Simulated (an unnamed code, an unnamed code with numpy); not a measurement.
## In3GaP4 (ordered alloy, x = 0.25, cubic ordering, run in its primitive cell, cell built by hand): Seebeck coefficient, 300 K against p-type doping, fitted and tested on a withheld row

The structure was built from a prototype and need not be the compound's stable phase.

System: In3GaP4 (ordered alloy, x = 0.25, cubic ordering, run in its primitive cell, cell built by hand), 1 Ga, 3 In and 4 P in the cell, space group P-43m. Cell as run: a = 5.793, b = 5.793, c = 5.793 Å, angles 90.0, 90.0, 90.0°, 8 atoms.

Method: DFT r2SCAN, scalar-relativistic, plane waves, PAW; PAW set soft_1 (unnamed code). Settings shared by all rows: cutoff 500 eV. The valence top is 3-fold degenerate, so holes have several branches whose masses depend on direction. Spin–orbit coupling, left out here, would split a branch off, which lowers the hole density of states and the p-type Seebeck coefficient. Semilocal functionals usually give gaps that are too small, and light masses that are too light along with them. Spin–orbit coupling is left out, which can shift and split bands of the heavier elements.

Boltzmann transport in rigid bands with a constant relaxation time, without phonon drag. Mean of the diagonal.

Results; the value marked ? is withheld:

```tsv
p-type doping (cm⁻³)	Seebeck coefficient, 300 K (μV/K)
1.000e17	753.5
1.000e18	555.3
3.000e18	461.2
1.000e19	?
3.000e19	268.2
1.000e20	171.4
3.000e20	92.4
1.000e21	57.3
```

Q: Choose a law, fit it, and give the withheld Seebeck coefficient, 300 K (p-type doping = 1.000e19 cm⁻³).

**Law.** For a non-degenerate semiconductor the Seebeck coefficient moves by (k/e) ln 10 = 198 μV/K for each decade of carriers, a straight line in log10 n. Only rows with |S| over 200 μV/K (a picked bound, near the onset of degeneracy) and past any maximum of |S| are used. In symbols, S = c0 + c1 log10 n, with Seebeck coefficient, 300 K in μV/K.

**Fit.** Least squares on 4 rows: the means are 18.2385 for log10 n and 509.55 for the value; the sums about the means are Sxx = 3.18153 and Sxy = -623.487. So c1 = Sxy/Sxx = -195.971 and c0 = 509.55 − c1 × 18.2385 = 4083.76.

```tsv
p-type doping (cm⁻³)	log10 n	computed	fit	computed − fit
1.000e17	17	753.5	752.25	1.25
1.000e18	18	555.3	556.28	-0.98
3.000e18	18.477	461.2	462.80	-1.60
3.000e19	19.477	268.2	266.83	1.37
```

The slope is -196 μV/K a decade, 99 % of the non-degenerate 198.

**Prediction.** At p-type doping = 1.000e19 cm⁻³, log10 n = 19, so the law predicts 360.31 μV/K. The computed value is 359.1 μV/K, 1.21 below the prediction (0.3 % of it). The row lies between fitted rows, so this is an interpolation. The miss is about equal to the rms residual of the fit, 1.32.

Measured cost of this study's runs, whether or not they are used above (unnamed code, r2SCAN, In3GaP4, 8 atoms, k-mesh 4×4×4, cutoff 500 eV), all on 4 threads of Intel Xeon at 2.50GHz (Skylake/Cascade Lake), shared host:

| run | dense mesh | runs | wall time |
| --- | --- | --- | --- |
| SCF | – | 1 | 10 s |
| cell relaxation | – | 3 | 30 to 42 s each |
| SCF, dense-mesh levels and bands, from a saved state | 8×8×8 | 1 | 36 s |
| SCF and states at listed k-points, from a saved state | – | 1 | 2.2 min |

Each time is that of one step. Some steps read the files of earlier runs, which need not all be listed here.

[Launcher and loader lines and one remark on files are left out of these logs.]

[Logs are printed without paths, hosts, clocks, repeated set-up lines and the standing remarks that a program may print on its own settings, such as how far it seeks lower states.]

[Hosts, paths, dates, database ids (printed as entryN), source tags and the programs' standing remarks are cut or masked in the printed files.]
